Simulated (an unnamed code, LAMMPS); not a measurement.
# Liquid dimethyl carbonate at 340 K (96 atoms): cost and accuracy of settings, part 3 of 4

One fixed geometry of liquid dimethyl carbonate at 340 K (96 atoms) is solved on a ladder of settings. A setting counts as converged where the r.m.s. difference of forces stays under 1 % of the r.m.s. force.

unnamed code; Kohn-Sham DFT, PBE+D4, PAW (set soft_2), plane waves.

The cell: 24 C, 24 O and 48 H. The network of contacts between molecules at the start is that of the classical potential that made the cell. The density was typed from a rule of thumb and may lie off the real one at this temperature. Only the Γ point is sampled, in a cell whose shortest periodic width is 10 Å.

So far. Step 6 (Support functions high): The refusal is over memory: the job needs 8.60 GiB where 8.00 GiB were allowed.

### 7. Own harder PAW set (930 eV)

The potentials are swapped, which tests an error that a higher cutoff doesn't remove. Both sets freeze the same number of core electrons. Besides, the cutoff goes from 420 to 930 eV.

This step: Kohn-Sham DFT, PBE+D4, PAW (dft set), plane waves (unnamed code).

Input file input.yaml:

```yaml
crystal:
  lattice:
    - [10.37986, 0.0, 0.0]
    - [0.0, 10.37986, 0.0]
    - [0.0, 0.0, 10.37986]
  atoms:
    [... the 96 atom lines of step 3 ...]
kpoints:
  mp_grid: { grid: [1, 1, 1] }
hamiltonian:
  xc: pbe
  dispersion: d4
  pseudopotentials: { kind: paw, source: dft }
scf:
  occupations: { method: fermi_dirac, width: 0.05 }
output:
  forces: true
  stress: true
  populations: intrinsic
  dos:
    method: { smearing: { sigma: 0.15 } }
    de: 0.1
    projected: { site_lists: { C: [C], H: [H], O: [O] } }
  eigenvalues: true
```

Started as:

```console
$ dft run input.yaml --threads 4 --pin off --max-ram 8192MiB --backend cpu --events-out ev --progress --plain --runs-dir out
```

Numbers of over 12 decimals in the logs are rounded to 6 here.

What it wrote:

```text
[...]
Crystal: 96 atoms, lattice volume = 1118.342 Å³
Basis set: ecut = 930 eV, 72359 PW (Γ), exchange–correlation on 240×240×240 points (8 copies of the dense FFT grid, shifted against one another)
Bands: 240, of which v1, the nominal top of the filled ones, is band 144 counted from 1 (143 counted from 0)
Symmetry: 1 space group operations
[...]
k-points: 1
[...]
SCF iter   1: F=—  HF=-20449.786019 eV  |F-HF|=—  |Δ(HF+E_count)|=         —  Δρ=1.16e-1  dr2=1.51e2  ethr=3.10e-3  ⟨swp⟩=6.0  Hψ=1205  notcnv=0  defer=26
[...]
SCF iter  12: F=—  HF=-20396.584483 eV  |F-HF|=—  |Δ(HF+E_count)|=   1.74e-7  Δρ=4.68e-6  dr2=2.08e-7  ethr=2.15e-10  ⟨swp⟩=2.0  Hψ=295  notcnv=0  defer=89
SCF iter  13: F=-20396.584483 eV  HF=-20396.584483 eV  |F-HF|=1.11e-9  |Δ(HF+E_count)|=   7.74e-9  Δρ=1.07e-6  dr2=1.17e-8  ethr=3.47e-11  ⟨swp⟩=17.0  Hψ=1866  notcnv=0
SCF 1 converged in 13 iterations: F = -20396.584483 eV  dr2 = 1.17e-8
[...]
SCF converged after 13 iterations
Free energy (F): -20396.584483 eV
[...]
Internal energy: -20396.584483 eV  (E = F + TS)
E sigma→0 (E₀):  -20396.584483 eV
Fermi energy:    0.766154 eV
[...]
Σ components = -20396.584483   (vs F -20396.584483, Δ=0.00e0)
--- Forces (eV/Å), atoms counted from 1 ---
  atom   1  C      0.00647759     0.51732033     1.23727962
  atom   2  O     -0.72724343     1.09415792    -1.09099685
  atom   3  C      1.65449929    -0.54396116     1.61915062
  atom   4  O     -1.04419663    -1.54403520    -0.99466404
[...]
atom  96  H      1.37185368    -1.96131203     0.04644421
  max |Σ_I F_I| component: 4.23e-5 eV/Å
--- Stress (GPa, compression-positive) ---
       -0.661746       0.172117       0.663571
        0.172117       0.375187      -1.238926
        0.663571      -1.238926      -0.242333
  P = ⅓ Tr σ = -0.1763 GPa (-1.763 kbar)
--- Band table (eV) ---
[...]
--- intrinsic populations: 96 sites ---
  site symbol       q [e]
     0      C      4.2823
     1      O      6.3377
     2      C      3.3230
[...]
95      H      0.8011
  spilling = -0.000000 (of n_electrons = 288.000000)
```

Run time: 32 s. Hardware: 4 threads of Arm Neoverse V2, shared host; peak memory 3.4 GiB; 2.1 min of CPU time.

Keys that differ from the reference: hamiltonian.pseudopotentials.kind = "paw" and hamiltonian.pseudopotentials.source = "dft".

Forces differ from the reference by 11 meV/Å r.m.s., 1.1 % of their size. It took 32 s and 13 cycles; the reference's time can't be set against it, since the two runs asked for unlike analyses.

### 8. Dispersion D3(BJ)

One dispersion term is swapped for another; the reference holds D4. Such a term doesn't depend on the density, so the levels stay.

This step: Kohn-Sham DFT, PBE+D3(BJ), PAW (set soft_2), plane waves (unnamed code).

input.yaml, the sections that differ from step 7:

```yaml
hamiltonian:
  xc: pbe
  dispersion: d3bj
output:
  forces: true
  stress: true
  populations: true
  dos:
    method: { smearing: { sigma: 0.08 } }
    de: 0.1
    projected: { site_lists: { C: [C], H: [H], O: [O] } }
  eigenvalues: true
# crystal, kpoints, scf: as in step 7
```

What it wrote:

```text
[...]
Crystal: 96 atoms, lattice volume = 1118.342 Å³
Basis set: ecut = 420 eV, 21879 PW (Γ), exchange–correlation on 144×144×144 points (8 copies of the dense FFT grid, shifted against one another)
Bands: 240, of which v1, the nominal top of the filled ones, is band 144 counted from 1 (143 counted from 0)
Symmetry: 1 space group operations
[...]
k-points: 1
[...]
SCF iter   1: F=—  HF=-20396.452187 eV  |F-HF|=—  |Δ(HF+E_count)|=         —  Δρ=4.63e-3  dr2=2.42e-1  ethr=1.77e-3  ⟨swp⟩=6.0  Hψ=1085  notcnv=0  defer=14
[...]
SCF iter   9: F=—  HF=-20396.423230 eV  |F-HF|=—  |Δ(HF+E_count)|=   6.46e-8  Δρ=4.02e-6  dr2=1.68e-7  ethr=6.39e-10  ⟨swp⟩=2.0  Hψ=297  notcnv=0  defer=87
SCF iter  10: F=-20396.423230 eV  HF=-20396.423230 eV  |F-HF|=3.07e-9  |Δ(HF+E_count)|=   2.48e-8  Δρ=1.62e-6  dr2=2.68e-8  ethr=3.47e-11  ⟨swp⟩=14.0  Hψ=1451  notcnv=0
SCF 1 converged in 10 iterations: F = -20396.423230 eV  dr2 = 2.68e-8
[...]
SCF converged after 10 iterations
Free energy (F): -20396.423230 eV
[...]
Internal energy: -20396.423230 eV  (E = F + TS)
E sigma→0 (E₀):  -20396.423230 eV
Fermi energy:    0.766891 eV
[...]
Σ components = -20396.423230   (vs F -20396.423230, Δ=0.00e0)
--- Forces (eV/Å), atoms counted from 1 ---
  atom   1  C     -0.00155997     0.52333058     1.22885724
  atom   2  O     -0.71318560     1.10093833    -1.07825206
  atom   3  C      1.64532304    -0.57009106     1.60921097
  atom   4  O     -1.03442407    -1.52479056    -0.98890908
[...]
atom  96  H      1.38477176    -1.97525081     0.05295601
  max |Σ_I F_I| component: 1.61e-4 eV/Å
--- Stress (GPa, compression-positive) ---
       -0.707083       0.160725       0.657335
        0.160726       0.325857      -1.250884
        0.657336      -1.250884      -0.276066
  P = ⅓ Tr σ = -0.2191 GPa (-2.191 kbar)
--- Band table (eV) ---
[...]
--- Löwdin populations: 96 sites ---
  site symbol       q [e]
     0      C      4.2193
     1      O      6.2676
     2      C      3.3019
[...]
95      H      0.7771
  spilling = 0.013954 (of n_electrons = 288.000000)
```

It took 8.5 s on 4 threads; peak memory 1.1 GiB; 32 s of CPU time.

Forces differ from the reference by 4.9 meV/Å r.m.s., 0.51 % of their size; the pressure by -0.025 GPa.

### 9. Cutoff 500 eV

The basis is enlarged, to see how much basis error the reference still holds. It goes from 420 to 500 eV.

This step: Kohn-Sham DFT, PBE+D4, PAW (set soft_2), plane waves (unnamed code).

Edit input.yaml of step 8 so:

```diff
@@ -11,3 +11,3 @@
   xc: pbe
-  dispersion: d3bj
+  dispersion: d4
 scf:
@@ -17,3 +17,3 @@
   stress: true
-  populations: true
+  populations: intrinsic
   dos:
@@ -23 +23,3 @@
   eigenvalues: true
+basis:
+  ecutwfc: "500 eV"
```

What it wrote:

```text
[...]
Crystal: 96 atoms, lattice volume = 1118.342 Å³
Basis set: ecut = 500 eV, 28425 PW (Γ), exchange–correlation on 160×160×160 points (8 copies of the dense FFT grid, shifted against one another)
Bands: 240, of which v1, the nominal top of the filled ones, is band 144 counted from 1 (143 counted from 0)
Symmetry: 1 space group operations
[...]
k-points: 1
[...]
SCF iter   1: F=—  HF=-20396.663560 eV  |F-HF|=—  |Δ(HF+E_count)|=         —  Δρ=4.72e-3  dr2=2.44e-1  ethr=1.77e-3  ⟨swp⟩=6.0  Hψ=1084  notcnv=0  defer=14
[...]
SCF iter   9: F=—  HF=-20396.632980 eV  |F-HF|=—  |Δ(HF+E_count)|=   3.52e-8  Δρ=4.03e-6  dr2=1.74e-7  ethr=6.26e-10  ⟨swp⟩=2.0  Hψ=297  notcnv=0  defer=87
SCF iter  10: F=-20396.632980 eV  HF=-20396.632980 eV  |F-HF|=3.66e-9  |Δ(HF+E_count)|=   2.47e-8  Δρ=1.64e-6  dr2=2.78e-8  ethr=3.47e-11  ⟨swp⟩=15.0  Hψ=1469  notcnv=0
SCF 1 converged in 10 iterations: F = -20396.632980 eV  dr2 = 2.78e-8
[...]
SCF converged after 10 iterations
Free energy (F): -20396.632980 eV
[...]
Internal energy: -20396.632980 eV  (E = F + TS)
E sigma→0 (E₀):  -20396.632980 eV
Fermi energy:    0.766861 eV
[...]
Σ components = -20396.632980   (vs F -20396.632980, Δ=0.00e0)
--- Forces (eV/Å), atoms counted from 1 ---
  atom   1  C     -0.00835129     0.52311994     1.22479101
  atom   2  O     -0.71497702     1.10105123    -1.07878166
  atom   3  C      1.64350378    -0.56532978     1.60683222
  atom   4  O     -1.03858721    -1.53188454    -0.98915195
[...]
atom  96  H      1.37791985    -1.96753382     0.04747995
  max |Σ_I F_I| component: 1.62e-4 eV/Å
--- Stress (GPa, compression-positive) ---
       -0.700260       0.169667       0.659955
        0.169667       0.335761      -1.251682
        0.659956      -1.251681      -0.274503
  P = ⅓ Tr σ = -0.2130 GPa (-2.130 kbar)
--- Band table (eV) ---
[...]
--- intrinsic populations: 96 sites ---
  site symbol       q [e]
     0      C      4.3056
     1      O      6.3256
     2      C      3.3497
[...]
95      H      0.7941
  spilling = -0.000000 (of n_electrons = 288.000000)
```

Wall time 12 s (4 threads); peak memory 1.4 GiB.

Forces differ from the reference by 4.1 meV/Å r.m.s., 0.42 % of their size, within a tolerance of 1 %; the energy by -3.2 meV/atom.

### 10. Functional PBE0+D4

PBE0 mixes in a quarter of exact exchange at all ranges. Besides, the parameters of the dispersion term change with the functional.

This step: Kohn-Sham DFT, PBE0+D4, PAW (set soft_2), plane waves (unnamed code).

input.yaml, the sections that differ from step 9:

```yaml
hamiltonian:
  xc: pbe0
  dispersion: d4
output:
  forces: true
  stress: true
  populations: true
  dos:
    method: { smearing: { sigma: 0.1 } }
    de: 0.1
    projected: { site_lists: { C: [C], H: [H], O: [O] } }
  eigenvalues: true
# crystal, kpoints, scf: as in step 9
# basis: removed
```

What it wrote:

```text
Warning: output.stress: scf.convergence.dr2_threshold = 1e-7 eV (the SCF's general default) is looser than the 1.6e-9 eV advised for a printed stress (1e-10 eV for each atom of the cell: 96, of which 16 are counted). What an SCF threshold leaves in a stress goes as its square root, and in the free energy as the threshold itself, and one threshold admits the most on a small cell: [...]
Warning: output.stress: scf.exx.energy_threshold = 1e-6 eV is looser than the 1.6e-7 eV advised for a stress under a hybrid functional (1e-8 eV for each atom of the cell: 96, of which 16 are counted). Every SCF of the exchange loop can meet its threshold on dr2 while the loop round them stops early: [...]
[...]
Crystal: 96 atoms, lattice volume = 1118.342 Å³
Basis set: ecut = 420 eV, 21879 PW (Γ), exchange–correlation on 144×144×144 points (8 copies of the dense FFT grid, shifted against one another)
Bands: 240, of which v1, the nominal top of the filled ones, is band 144 counted from 1 (143 counted from 0)
Symmetry: 1 space group operations
[...]
k-points: 1
[...]
SCF iter   1: F=—  HF=-20396.063348 eV  |F-HF|=—  |Δ(HF+E_count)|=         —  Δρ=4.59e-3  dr2=2.38e-1  ethr=1.77e-3  ⟨swp⟩=14.0  Hψ=1291  notcnv=0
[...]
SCF iter   4: F=-20396.040052 eV  HF=-20396.040497 eV  |F-HF|=4.45e-4  |Δ(HF+E_count)|=   1.98e-4  Δρ=5.13e-4  dr2=2.06e-3  ethr=6.99e-7  ⟨swp⟩=2.0  Hψ=812  notcnv=0
SCF 1 stopped early in 4 iterations: F = -20396.040052 eV  dr2 = 2.06e-3
[...]
Exchange kernel: α = 0.2500, full range, Wigner–Seitz truncation, v(0) = 3692.5456 eV·Å³, q-mesh 1×1×1, nearest image of the exchange supercell L = 10.38 Å, pair-density grid 50×50×50, without the augmentation charges, whose exchange is taken in its separable form (sized by the pseudopotential files, 72×72×72 at the most)
Frozen-core exchange: fock
SCF iter   1: F=—  HF=-20395.613433 eV  |F-HF|=—  |Δ(HF+E_count)|=         —  Δρ=7.39e-3  dr2=4.77e-1  ethr=7.14e-6  ⟨swp⟩=14.0  Hψ=1278  notcnv=0
[...]
SCF iter   6: F=—  HF=-20395.583154 eV  |F-HF|=—  |Δ(HF+E_count)|=   5.76e-4  Δρ=2.37e-4  dr2=8.37e-4  ethr=7.40e-7  ⟨swp⟩=4.0  Hψ=488  notcnv=0
SCF iter   7: F=-20395.582984 eV  HF=-20395.582990 eV  |F-HF|=5.43e-6  |Δ(HF+E_count)|=   1.65e-4  Δρ=4.38e-5  dr2=2.30e-5  ethr=2.04e-7  ⟨swp⟩=4.0  Hψ=415  notcnv=0
SCF 2 stopped early in 7 iterations: F = -20395.582984 eV  dr2 = 2.30e-5
  Residual-converged pass: ⟨swp⟩=5.0  Hψ=641  notcnv=0  max |occ|·‖R‖ = 5.4e-6 eV (tolerance 6.7e-6 eV)  dr2=2.22e-5  dr2_onsite=5.10e-7  max |Δocc| = 0.0e0
[...]
hybrid outer 1: dexx = +1.452e-1 eV, tail = 1.39e-4 eV
[...]
Frozen-core exchange: fock
SCF iter   1: F=—  HF=-20395.582007 eV  |F-HF|=—  |Δ(HF+E_count)|=         —  Δρ=5.11e-5  dr2=1.82e-5  ethr=2.42e-7  ⟨swp⟩=10.0  Hψ=797  notcnv=0
[...]
SCF iter   5: F=—  HF=-20395.582007 eV  |F-HF|=—  |Δ(HF+E_count)|=   1.61e-7  Δρ=2.33e-6  dr2=3.44e-8  ethr=5.85e-12  ⟨swp⟩=10.0  Hψ=807  notcnv=0
SCF iter   6: F=-20395.582007 eV  HF=-20395.582007 eV  |F-HF|=1.03e-9  |Δ(HF+E_count)|=   9.52e-9  Δρ=3.69e-7  dr2=2.39e-9  ethr=5.85e-12  ⟨swp⟩=4.0  Hψ=460  notcnv=0
SCF 3 converged in 6 iterations: F = -20395.582007 eV  dr2 = 2.39e-9
[...]
hybrid outer 2: dexx = +5.539e-6 eV, tail = 2.53e-8 eV, Δε = 1.31e-3 eV (about 1.87e-5 eV left of the loop's levels), ΔF = 9.80e-3 eV/Å (tail 6.44e-4)
hybrid SCF converged: 2 outer / 13 inner (+4 warm-up), last move |dexx| = 5.54e-6 eV, tail = 2.53e-8 eV
Stability not checked: this state was not tested for a lower state beside it, because the functional holds exact exchange (a hybrid, or Hartree-Fock), whose exchange loop this test does not read (fock_operator; see scf.lower_state_search)
Free energy (F): -20395.582007 eV
Frozen-core exchange: fock
[...]
Internal energy: -20395.582007 eV  (E = F + TS)
E sigma→0 (E₀):  -20395.582007 eV
Fermi energy:    0.297490 eV
[...]
Σ components = -20395.582007   (vs F -20395.582007, Δ=0.00e0)
--- Forces (eV/Å), atoms counted from 1 ---
  atom   1  C     -0.16252836     0.52701908     1.13685698
  atom   2  O     -0.61938665     1.99686282    -0.94224934
  atom   3  C      1.78127355    -0.51619621     1.73397198
  atom   4  O     -1.58722829    -2.61674406    -1.55769870
[...]
atom  96  H      1.22879344    -1.79371496     0.03449888
  max |Σ_I F_I| component: 2.41e-4 eV/Å
--- Stress (GPa, compression-positive) ---
       -3.941163       0.201841       0.743173
        0.201842      -2.529987      -2.043531
        0.743174      -2.043530      -2.944578
  P = ⅓ Tr σ = -3.1386 GPa (-31.386 kbar)
--- Band table (eV) ---
[...]
--- Löwdin populations: 96 sites ---
  site symbol       q [e]
     0      C      4.2021
     1      O      6.2949
     2      C      3.2434
[...]
95      H      0.7764
  spilling = 0.014397 (of n_electrons = 288.000000)
```

Wall time 1.8 min (4 threads); peak memory 2.2 GiB; 6.5 min of CPU time.

The program notes that the exchange threshold is loose for the stress and the SCF threshold is loose for the stress.

Forces differ from the reference by 341 meV/Å r.m.s., 35 % of their size; the pressure by -2.9 GPa and the gap by +2.4 eV. It took 1.8 min and 17 cycles; the reference's time can't be set against it, since the two runs asked for unlike analyses.

### 11. Cutoff 200 eV

The basis is cut, and this run measures the price in accuracy. It goes from 420 to 200 eV.

This step: Kohn-Sham DFT, PBE+D4, PAW (set soft_2), plane waves (unnamed code).

input.yaml, the sections that differ from step 10:

```yaml
hamiltonian:
  xc: pbe
  dispersion: d4
output:
  forces: true
  stress: true
  populations: true
  dos:
    method: { smearing: { sigma: 0.08 } }
    de: 0.1
    projected: { site_lists: { C: [C], H: [H], O: [O] } }
  eigenvalues: true
basis:
  ecutwfc: "200 eV"
# crystal, kpoints, scf: as in step 10
```

What it wrote:

```text
Warning: basis.ecutwfc = 200 eV is below the records' recommended 420 eV, and the density's cutoff is lower with it unless basis.ecutrho_ratio is high enough to keep the records' density cutoff: compare with a run at a higher cutoff
[...]
Crystal: 96 atoms, lattice volume = 1118.342 Å³
Basis set: ecut = 200 eV, 7123 PW (Γ), exchange–correlation on 96×96×96 points (8 copies of the dense FFT grid, shifted against one another)
Bands: 240, of which v1, the nominal top of the filled ones, is band 144 counted from 1 (143 counted from 0)
Symmetry: 1 space group operations
[...]
k-points: 1
[...]
SCF iter   1: F=—  HF=-20194.873394 eV  |F-HF|=—  |Δ(HF+E_count)|=         —  Δρ=9.29e-2  dr2=3.57e1  ethr=1.77e-3  ⟨swp⟩=5.0  Hψ=959  notcnv=0  defer=75
[...]
SCF iter  11: F=-20181.897467 eV  HF=-20181.897467 eV  |F-HF|=7.88e-9  |Δ(HF+E_count)|=   3.75e-8  Δρ=1.31e-6  dr2=1.94e-8  ethr=3.47e-11  ⟨swp⟩=16.0  Hψ=1516  notcnv=0
SCF 1 converged in 11 iterations: F = -20181.897467 eV  dr2 = 1.94e-8
[...]
SCF converged after 11 iterations
Free energy (F): -20181.897467 eV
[...]
Internal energy: -20181.897467 eV  (E = F + TS)
E sigma→0 (E₀):  -20181.897467 eV
Fermi energy:    0.787534 eV
[...]
--- Forces (eV/Å), atoms counted from 1 ---
  atom   1  C      1.30814672     0.51456549     2.51003098
  atom   2  O     -1.65803129     0.46030968    -2.09800011
  atom   3  C      2.54419203     2.18650434     2.61674895
  atom   4  O     -2.02055554    -3.65321440    -2.09625664
  atom   5  O      1.62939697    -1.19685354     1.34723722
  atom   6  C     -1.99643796     2.26780825    -2.42161976
  atom   7  H     -0.34686731    -0.66484693    -0.26554909
  atom   8  H      0.44045521     0.03518475    -0.19503548
  atom   9  H     -0.38604926     0.32827851    -0.25780977
  atom  10  H      0.40299899    -0.19444044     0.56016942
  atom  11  H      0.30055278     0.00331573    -0.29919167
  atom  12  H     -0.38030783    -0.11977694     0.58987095
  atom  13  C     -0.31253230    -2.97773912    -1.52258823
  atom  14  O     -1.54264749     1.45895578     2.40990755
[...]
atom  95  H     -0.98498862     0.10131697     0.60078576
  atom  96  H      1.27470051    -1.80029184     0.05701257
  max |Σ_I F_I| component: 9.82e-4 eV/Å
--- Stress (GPa, compression-positive) ---
        0.015500       0.264746       0.790796
        0.264747       1.699874      -0.446850
        0.790797      -0.446849       0.766375
  P = ⅓ Tr σ = 0.8272 GPa (8.272 kbar)
--- Band table (eV) ---
[...]
--- Löwdin populations: 96 sites ---
  site symbol       q [e]
     0      C      4.1973
     1      O      6.3073
     2      C      3.2394
[...]
95      H      0.7781
  spilling = 0.013534 (of n_electrons = 288.000000)
```

It took 5.2 s on 4 threads; peak memory 0.52 GiB.

The program notes that the cutoff lies under the one recommended for these potentials.

Forces differ from the reference by 986 meV/Å r.m.s., 102 % of their size, far over a tolerance of 1 %; the energy by +2234 meV/atom, the pressure by +1.0 GPa and the gap by -0.15 eV. The setting is coarser than the default on purpose.

(Part 3 of 4 ends here.)

[Logs are printed without paths, hosts, clocks, repeated set-up lines and the standing remarks that a program may print on its own settings, such as how far it seeks lower states.]

[Hosts, paths, dates, database ids (printed as entryN), source tags and the programs' standing remarks are cut or masked in the printed files.]
